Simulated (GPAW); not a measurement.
# In K ELNES/XANES of Sc3In (Pm-3m) from DFT

What does one-electron theory with a core hole give for the In K edge of Sc3In (Pm-3m)?

Main program and level: GPAW 26.7.0; X-ray absorption from dipole matrix elements to empty bands, plane-wave PAW LDA.

## (1) Set-up

It takes space group Pm-3m (No. 221, cubic). Conventional cell: a = 4.530 Å, b = 4.530 Å, c = 4.530 Å, α = 90.00°, β = 90.00°, γ = 90.00°. Nearest to In lie 12 Sc at 3.20 Å. Nearest to Sc lie 4 In at 3.20 Å and 8 Sc at 3.20 Å. Farther neighbours are not listed.

Coordinates:

```xyz
4
Lattice="4.5304 0.0000 0.0000 0.0000 4.5304 0.0000 0.0000 0.0000 4.5304" Properties=species:S:1:pos:R:3 pbc="T T T"
In    0.0000    0.0000    0.0000
Sc    0.0000    2.2652    2.2652
Sc    2.2652    0.0000    2.2652
Sc    2.2652    2.2652    0.0000
```

## (2) Ground state of the crystal

A plain self-consistent run shows whether there is a gap, which decides the set-up of the core-hole run.

scf.py

```python
import numpy as np
from ase import Atoms
from ase.parallel import parprint, paropen
from gpaw import GPAW, PW, FermiDirac, Mixer, MixerDif, setup_paths
from gpaw.test import gen
setup_paths.insert(0, '.')
gen('In', name='nch1s', xcname='LDA', corehole=(1, 0, 0), write_xml=True)
from gpaw.mpi import world
world.barrier()

atoms = Atoms('InSc3',
    cell=[[4.53040882, 0, 0],
     [0, 4.53040882, 0],
     [0, 0, 4.53040882]],
    scaled_positions=[[0, 0, 0],
     [0, 0.5, 0.5],
     [0.5, 0, 0.5],
     [0.5, 0.5, 0]],
    pbc=True)
atoms.calc = calc = GPAW(legacy_gpaw=True, mode=PW(430), xc='LDA', setups={0: 'nch1s'},
    kpts={'size': (6, 6, 6), 'gamma': True}, occupations=FermiDirac(0.05),
    charge=0, mixer=Mixer(0.1, 5, 50), maxiter=150,
    convergence={'density': 0.0001}, txt='scf.txt')
energy = atoms.get_potential_energy() + calc.get_reference_energy()
ef = calc.get_fermi_level()
out = dict(energy=energy, fermi=ef, forces=atoms.get_forces().tolist())
parprint(f'all-electron energy {energy:.4f} eV, Fermi level {ef:.4f} eV')
ev = np.array([[calc.get_eigenvalues(k, s) for k in range(len(calc.get_ibz_k_points()))] for s in range(calc.get_number_of_spins())])
out['homo'], out['lumo'], out['counts'] = ev[ev < ef].max(), ev[ev > ef].min(), sorted(set((ev < ef).sum((0, 2)).tolist()))
out['filled'] = (ev[:, 0] < ef).sum(1).tolist()
import json
with paropen('out.json', 'w') as f:
    json.dump(out, f)
```

Started as:

```bash
$ OMP_NUM_THREADS=1 mpirun -n 2 gpaw python scf.py
```

Numbers of over 12 decimals in the logs are rounded to 6 here.

Log:

```text
Input parameters:
  convergence: {density: 0.0001}
  kpts: {gamma: True,
         size: (6, 6, 6)}
  maxiter: 150
  mixer: {backend: pulay,
          beta: 0.1,
          method: separate,
          nmaxold: 5,
          weight: 50}
  mode: {ecut: 430.0,
         name: pw}
  occupations: {fixmagmom: False,
                name: fermi-dirac,
                width: 0.05}
  setups: {0: nch1s}

Initialize ...

[... PAW data sets ...]

Reference energy: -222059.175059  # eV

Spin-paired calculation

[... convergence settings ...]
Symmetries present (total): 48
  [... symmetry matrices ...]

216 k-points: 6 x 6 x 6 Monkhorst-Pack grid + [1/12,1/12,1/12]
20 k-points in the irreducible part of the Brillouin zone
       k-points in crystal coordinates                weights
   0:     0.00000000    0.00000000    0.00000000          1/216
   1:     0.16666667    0.00000000    0.00000000          6/216
   2:     0.16666667    0.16666667    0.00000000         12/216
   3:     0.16666667    0.16666667    0.16666667          8/216
   4:     0.33333333    0.00000000    0.00000000          6/216
   5:     0.33333333    0.16666667    0.00000000         24/216
   6:     0.33333333    0.16666667    0.16666667         24/216
   7:     0.33333333    0.33333333    0.00000000         12/216
   8:     0.33333333    0.33333333    0.16666667         24/216
   9:     0.33333333    0.33333333    0.33333333          8/216
          ...
  19:     0.50000000    0.50000000    0.50000000          1/216

Wave functions: Plane wave expansion
  Cutoff energy: 430.000 eV
  Number of coefficients (min, max): 1856, 1924
  Pulay-stress correction: 0.000000 eV/Ang^3 (de/decut=0.000000)
  Using FFTW library
  Wavefunction extrapolation:
    Improved wavefunction reuse through dual PAW basis

Occupation numbers: Fermi-Dirac:
  width: 0.0500  # eV

Eigensolver
   Davidson(niter=2)

Densities:
  Coarse grid: 24*24*24 grid
  Fine grid: 48*48*48 grid
  Total Charge: 0.000000

Density mixing:
  Method: separate
  Backend: pulay
  Linear mixing parameter: 0.1
  old densities: 5
  Width of damping distribution: 1.1
  Damping of long wavelength oscillations: 50

[... Hamiltonian set-up ...]
Number of atoms: 4
Number of atomic orbitals: 48
Number of bands in calculation: 32
Number of valence electrons: 46
Bands to converge: occupied

... initialized

Initializing position-dependent things.

Density initialized from atomic densities
Creating initial wave functions:
  32 bands from LCAO basis set

Positions:
   0 In     0.000000    0.000000    0.000000    ( 0.0000,  0.0000,  0.0000)
   1 Sc     0.000000    2.265204    2.265204    ( 0.0000,  0.0000,  0.0000)
   2 Sc     2.265204    0.000000    2.265204    ( 0.0000,  0.0000,  0.0000)
   3 Sc     2.265204    2.265204    0.000000    ( 0.0000,  0.0000,  0.0000)

Unit cell:
           periodic     x           y           z      points  spacing
  1. axis:    yes    4.530409    0.000000    0.000000    24     0.1888
  2. axis:    yes    0.000000    4.530409    0.000000    24     0.1888
  3. axis:    yes    0.000000    0.000000    4.530409    24     0.1888

  Lengths:   4.530409   4.530409   4.530409
  Angles:   90.000000  90.000000  90.000000

Effective grid spacing dv^(1/3) = 0.1888

iter:   1   -20.381980
iter:   2   -20.405158   -0.25  -1.49
iter:   3   -20.300461   -0.43  -1.54
iter:   4   -20.250194   -0.96  -2.14
iter:   5   -20.622004   -0.92  -2.07
iter:   6   -20.220409   -1.13  -1.84
iter:   7   -20.226387   -1.91  -2.83
iter:   8   -20.227479c  -2.36  -3.26
iter:   9   -20.227727c  -2.63  -3.27
iter:  10   -20.227442c  -2.63  -3.24
[... 82 further cycles ...]
iter:  93   -20.227541c  -7.02  -7.58c
iter:  94   -20.227541c  -7.07  -7.48c
iter:  95   -20.227541c  -7.11  -7.54c
iter:  96   -20.227541c  -7.15  -7.57c
iter:  97   -20.227541c  -7.20  -7.69c
iter:  98   -20.227541c  -7.24  -7.71c
iter:  99   -20.227541c  -7.29  -8.12c
iter: 100   -20.227541c  -7.33  -7.74c
iter: 101   -20.227541c  -7.37  -8.64c
iter: 102   -20.227541c  -7.42c -8.95c

Converged after 102 iterations.

Dipole moment: (-0.000000, -0.000000, -0.000000) |e|*Ang

Energy contributions relative to reference atoms: (reference = -222059.175059)

Kinetic:         +0.719750
Potential:       +0.835093
External:        +0.000000
XC:             -22.581055
Entropy (-ST):   -0.070549
Local:           +0.833946
SIC:             +0.000000
--------------------------
Free energy:    -20.262816
Extrapolated:   -20.227541

Showing only first 2 kpts
 Kpt  Band  Eigenvalues  Occupancy
  0    21      6.12870    1.99433
  0    22      6.12870    1.99433
  0    23      6.12870    1.99433
  0    24      6.90189    0.00014

  1    21      5.96714    1.99978
  1    22      5.96714    1.99978
  1    23      6.19481    1.97889
  1    24      6.94067    0.00006

Fermi level: 6.42183

No gap
No difference between direct/indirect transitions

Forces in eV/Ang:
  0 In   -0.00000    0.00000   -0.00000
  1 Sc   -0.00000   -0.00000   -0.00000
  2 Sc   -0.00000   -0.00000    0.00000
  3 Sc    0.00000    0.00000   -0.00000
Scalar-relativistic atomic LDA calculation for In (Indium, Z=49)
Core hole in 1s state (1s occupation: 2.0)
750 radial gridpoints.
|------------------------------------------------|
|------------------------------------------------|
[... the atom generator's iteration count ...]

Energy contributions:
-------------------------
Kinetic:    +6115.706985
XC:          -154.227029
Potential: -11835.281838
-------------------------
Total:      -5873.801881

state      eigenvalue         ekin         rmax
-----------------------------------------------
1s^2.0 : -1017.581163  1293.631098        0.019
2s^2.0 :  -152.446255   268.061049        0.109
2p^6.0 :  -137.031768   255.000706        0.087
3s^2.0 :   -28.909165    75.654698        0.316
3p^6.0 :   -23.842856    70.276235        0.309
3d^10.0:   -15.913640    63.755979        0.258
4s^2.0 :    -4.386138    20.023956        0.769
4p^6.0 :    -2.868927    16.821852        0.815
4d^10.0:    -0.688051    10.519707        0.931
5s^2.0 :    -0.311406     2.273089        2.145
5p^1.0 :    -0.099218     1.069591        2.831
-----------------------------------------------
(units: Bohr and Hartree)

Generating PAW setup
Kinetic energy of the core from tauc = 6169.397022
Cutoffs:
rc(s)=2.240
rc(p)=2.350
rc(d)=2.170
rc(vbar)=2.230
rc(comp)=2.150
rc(nct)=2.350

Kinetic energy of the core states: 6004.894149
Charge: 0.0
Core electrons: 36.0
Valence electrons: 13.0
Pseudo-core charge: 0.566428
Shape function alpha=2.163
Pseudo-electron charge 6.831912
state    eigenvalue         norm
--------------------------------
5s(2) :    -0.311406     1.087807
*s    :     0.688594
5p(1) :    -0.099218     1.008179
*p    :     0.900782
4d(10):    -0.688051     0.308169
*d    :     0.311949
--------------------------------

Diagonalizing with gridspacing h=0.050

state   all-electron     PAW
-------------------------------
5s:      -0.311406    -0.312130
5p:      -0.099218    -0.099945
4d:      -0.688051    -0.689005
*f:                    0.063553
-------------------------------
all-electron energy -222079.4026 eV, Fermi level 6.4218 eV
```

The job ended after 2.4 min (2 MPI ranks of Arm Neoverse N1, shared host; peak memory 0.2 GiB; 4.8 min of CPU time).

The mesh shows no gap, so the system is treated as a metal and the core electron is put at the Fermi level (neutral cell).

## (3) Spectrum without a core hole, In atom 1

This cheap baseline ignores the attraction of the hole: it shows the absorber's empty states as they are in the ground state. The data set with a hole of occupation 0 only carries the core orbital.

The absorber has 12 Sc at 3.20 Å (cuboctahedral, site symmetry m-3m).

xas.py

```python
import numpy as np
from ase import Atoms
from ase.parallel import parprint, paropen
from gpaw import GPAW, PW, FermiDirac, Mixer, MixerDif, setup_paths
from gpaw.test import gen
setup_paths.insert(0, '.')
gen('In', name='nch1s', xcname='LDA', corehole=(1, 0, 0), write_xml=True)
from gpaw.mpi import world
world.barrier()

atoms = Atoms('InSc3',
    cell=[[4.53040882, 0, 0],
     [0, 4.53040882, 0],
     [0, 0, 4.53040882]],
    scaled_positions=[[0, 0, 0],
     [0, 0.5, 0.5],
     [0.5, 0, 0.5],
     [0.5, 0.5, 0]],
    pbc=True)
atoms.calc = calc = GPAW(legacy_gpaw=True, mode=PW(430), xc='LDA', setups={0: 'nch1s'},
    kpts={'size': (8, 8, 8), 'gamma': True}, occupations=FermiDirac(0.1),
    charge=0, mixer=Mixer(0.1, 5, 50), maxiter=150,
    convergence={'density': 0.0001}, txt='scf.txt')
energy = atoms.get_potential_energy() + calc.get_reference_energy()
ef = calc.get_fermi_level()
out = dict(energy=energy, fermi=ef, forces=atoms.get_forces().tolist())
parprint(f'all-electron energy {energy:.4f} eV, Fermi level {ef:.4f} eV')
ev = np.array([[calc.get_eigenvalues(k, s) for k in range(len(calc.get_ibz_k_points()))] for s in range(calc.get_number_of_spins())])
out['homo'], out['lumo'], out['counts'] = ev[ev < ef].max(), ev[ev > ef].min(), sorted(set((ev < ef).sum((0, 2)).tolist()))
out['filled'] = (ev[:, 0] < ef).sum(1).tolist()

from ase.units import Ha
from gpaw.xas import dipole_matrix_elements
nb = int(calc.get_number_of_electrons() / 2) + 73
top, nb = nb, nb + 8 + nb // 12
nscf = calc.fixed_density(kpts={'size': (6, 6, 6), 'gamma': True}, nbands=nb,
    convergence={'bands': top, 'eigenstates': 1e-5}, maxiter=60, txt='nscf.txt')
cell = atoms.cell.array
ops = [cell.T @ U.T @ np.linalg.inv(cell.T) for U in nscf.wfs.kd.symmetry.op_scc]
E = np.arange(-25, 34, 0.1)
fwhm = np.interp(E, [4, 25], [7.91, 7.91])
Y, X, zero, highest = 0, 0, 1e9, 1e9
for spin in range(nscf.get_number_of_spins()):
    wfs = nscf.wfs
    A = dipole_matrix_elements(wfs.setups[0])
    eps = np.zeros((wfs.kd.nibzkpts, nb))
    d = np.zeros((3, A.shape[1], wfs.kd.nibzkpts, nb), complex)
    for kpt in wfs.kpt_u:
        if kpt.s == spin and 0 in kpt.P_ani:
            eps[kpt.k] = kpt.eps_n * Ha
            d[:, :, kpt.k] = (kpt.weight * wfs.nspins / 2) ** 0.5 * np.inner(A, kpt.P_ani[0])
    world.sum(eps)
    world.sum(d)
    T = np.einsum('amkn,bmkn->abkn', d, d.conj()).real
    T = sum(np.einsum('ai,ijkn,bj->abkn', R, T, R) for R in ops) / len(ops)
    empty = eps > ef
    zero, highest = min(zero, eps[empty].min()), min(highest, eps[:, top - 1].min())
    lines = [(eps, T, empty)] if spin == 0 else lines + [(eps, T, empty)]
for eps, T, empty in lines:
    f = np.einsum('aakn->akn', T).reshape(3, -1)
    x = eps.ravel() - zero
    w = np.interp(x, E, fwhm) / 2.35482
    g = np.exp(-0.5 * ((E[:, None] - x) / w) ** 2) / (w * (2 * np.pi) ** 0.5)
    Y = Y + (f * empty.ravel()) @ g.T
    X = X + (f * ~empty.ravel()) @ g.T
out.update(E=E.round(2).tolist(), xas=Y.tolist(), xes=X.tolist(), zero=zero, valid=highest - zero, nk=len(eps), nb=nb)
for i in range(0, len(E), 10):
    parprint(f'{E[i]:7.2f}', *(f'{v:10.3e}' for v in Y[:, i]))
import json
with paropen('out.json', 'w') as f:
    json.dump(out, f)
```

Started as:

```bash
$ OMP_NUM_THREADS=1 mpirun -n 2 gpaw python xas.py
```

Log:

```text
Input parameters:
  convergence: {density: 0.0001}
  kpts: {gamma: True,
         size: (8, 8, 8)}
  maxiter: 150
  mixer: {backend: pulay,
          beta: 0.1,
          method: separate,
          nmaxold: 5,
          weight: 50}
  mode: {ecut: 430.0,
         name: pw}
  occupations: {fixmagmom: False,
                name: fermi-dirac,
                width: 0.1}
  setups: {0: nch1s}

Initialize ...

[...]
*d    :     0.311949
--------------------------------

Diagonalizing with gridspacing h=0.050

state   all-electron     PAW
-------------------------------
5s:      -0.311406    -0.312130
5p:      -0.099218    -0.099945
4d:      -0.688051    -0.689005
*f:                    0.063553
-------------------------------
all-electron energy -222079.4227 eV, Fermi level 6.4092 eV
[...]
32.00  1.613e-08  1.613e-08  1.613e-08
  33.00  1.549e-08  1.549e-08  1.549e-08
[key lines of the parts left out:]
Converged after 85 iterations.
Dipole moment: (-0.000000, -0.000000, -0.000000) |e|*Ang
Free energy:    -20.356222
Fermi level: 6.40920
```

The job ended after 5.3 min (2 MPI ranks; peak memory 0.28 GiB).

The In K spectrum, In atom 1, no core hole (energy from the lowest empty level; intensity scaled to a mean of 1 over the first 20 eV):

```
E (eV)  intensity
  -2.0       0.13
  -1.5       0.16
  -1.0       0.19
  -0.5       0.23
   0.0       0.28
   0.5       0.33
   1.0       0.38
   1.5       0.44
   2.0       0.51
   2.5       0.58
   3.0       0.66
   3.5       0.74
   4.0       0.82
   4.5       0.90
   5.0       0.99
   5.5       1.07
   6.0       1.14
   6.5       1.21
   7.0       1.27
   7.5       1.32
   8.0       1.35
   8.5       1.38
   9.0       1.39
   9.5       1.38
  10.0       1.37
  10.5       1.34
  11.0       1.31
  11.5       1.27
  12.0       1.23
  12.5       1.18
  13.0       1.14
  13.5       1.10
  14.0       1.06
  14.5       1.02
  15.0       0.99
  15.5       0.96
  16.0       0.94
  16.5       0.93
  17.0       0.92
  17.5       0.91
  18.0       0.91
  18.5       0.92
  19.0       0.93
  19.5       0.95
  20.0       0.97
  20.5       1.00
  21.0       1.03
  21.5       1.06
  22.0       1.09
  22.5       1.12
  23.0       1.16
  23.5       1.18
  24.0       1.21
  24.5       1.23
  25.0       1.24
  25.5       1.25
  26.0       1.25
  26.5       1.24
  27.0       1.23
  27.5       1.21
  28.0       1.18
  28.5       1.16
  29.0       1.13
  29.5       1.10
  30.0       1.06
  30.5       1.03
  31.0       1.01
  31.5       0.98
  32.0       0.95
```

Main maxima below 30 eV (height): 9.2 eV (1.39) and 25.8 eV (1.25). A K edge sees empty p states on the absorber.

The same matrix elements for filled bands give the In K emission of In atom 1 (ground-state approximation; energy from the lowest empty level, largest value 1):

```
E (eV)  emission
-24.00      0.00
-23.25      0.00
-22.50      0.00
-21.75      0.00
-21.00      0.00
-20.25      0.00
-19.50      0.00
-18.75      0.00
-18.00      0.00
-17.25      0.00
-16.50      0.00
-15.75      0.00
-15.00      0.00
-14.25      0.00
-13.50      0.00
-12.75      0.01
-12.00      0.01
-11.25      0.03
-10.50      0.04
 -9.75      0.07
 -9.00      0.11
 -8.25      0.17
 -7.50      0.25
 -6.75      0.35
 -6.00      0.46
 -5.25      0.59
 -4.50      0.72
 -3.75      0.84
 -3.00      0.93
 -2.25      0.99
 -1.50      1.00
 -0.75      0.97
  0.00      0.89
  0.75      0.79
  1.50      0.66
  2.25      0.53
  3.00      0.41
```

Emission maxima: -1.6 eV (1.00).

## (4) Reference energy of the supercell

The photon energy needs a difference of total energies, so the cell and mesh of the coming hole run are first run without a hole.

Edit scf.py of step 2 so:

```diff
@@ -10,9 +10,13 @@
 
-atoms = Atoms('InSc3',
-    cell=[[4.53040882, 0, 0],
-     [0, 4.53040882, 0],
-     [0, 0, 4.53040882]],
+atoms = Atoms('In2Sc6',
+    cell=[[4.53040882, 0, 4.53040882],
+     [0, 4.53040882, 4.53040882],
+     [-4.53040882, 0, 4.53040882]],
     scaled_positions=[[0, 0, 0],
+     [0.5, 0, 0.5],
+     [0, 0.5, 0],
+     [0.5, 0.5, 0.5],
+     [0.5, 0, 0],
+     [0, 0, 0.5],
      [0, 0.5, 0.5],
-     [0.5, 0, 0.5],
      [0.5, 0.5, 0]],
@@ -20,3 +24,3 @@
 atoms.calc = calc = GPAW(legacy_gpaw=True, mode=PW(430), xc='LDA', setups={0: 'nch1s'},
-    kpts={'size': (6, 6, 6), 'gamma': True}, occupations=FermiDirac(0.05),
+    kpts={'size': (6, 6, 6), 'gamma': True}, occupations=FermiDirac(0.1),
     charge=0, mixer=Mixer(0.1, 5, 50), maxiter=150,
```

Started as:

```bash
$ OMP_NUM_THREADS=1 mpirun -n 2 gpaw python scf.py
```

Log:

```text
Input parameters:
  convergence: {density: 0.0001}
  kpts: {gamma: True,
         size: (6, 6, 6)}
  maxiter: 150
  mixer: {backend: pulay,
          beta: 0.1,
          method: separate,
          nmaxold: 5,
          weight: 50}
  mode: {ecut: 430.0,
         name: pw}
  occupations: {fixmagmom: False,
                name: fermi-dirac,
                width: 0.1}
  setups: {0: nch1s}

Initialize ...

[...]
*s    :     0.688594
5p(1) :    -0.099218     1.008179
*p    :     0.900782
4d(10):    -0.688051     0.308169
*d    :     0.311949
--------------------------------

Diagonalizing with gridspacing h=0.050

state   all-electron     PAW
-------------------------------
5s:      -0.311406    -0.312130
5p:      -0.099218    -0.099945
4d:      -0.688051    -0.689005
*f:                    0.063553
-------------------------------
all-electron energy -444158.8487 eV, Fermi level 6.4070 eV
[key lines of the parts left out:]
Converged after 80 iterations.
Dipole moment: (-0.000000, -0.000000, 0.000000) |e|*Ang
Free energy:    -40.712894
Fermi level: 6.40701
```

Run time: 5.3 min. Hardware: 2 MPI ranks; peak memory 0.29 GiB; 11 min of CPU time.

Reference energy: -444158.849 eV with the cores included.

(Continued in part 2 of 3.)

[Banner, clock and machine lines of the logs are left out without a mark of their own.]

[Logs are printed without paths, hosts, clocks, repeated set-up lines and the standing remarks that a program may print on its own settings, such as how far it seeks lower states.]

[Hosts, paths, dates, database ids (printed as entryN), source tags and the programs' standing remarks are cut or masked in the printed files.]

[Lists of maxima count a maximum above −3 eV only where it reaches 4 % of the highest in the window and stands out from its surroundings by 2 % of it (1.5 % where it reaches 55 %); shoulders and weaker maxima are passed over, and of the rest the first, up to two pre-edge ones and the few strongest are named.]
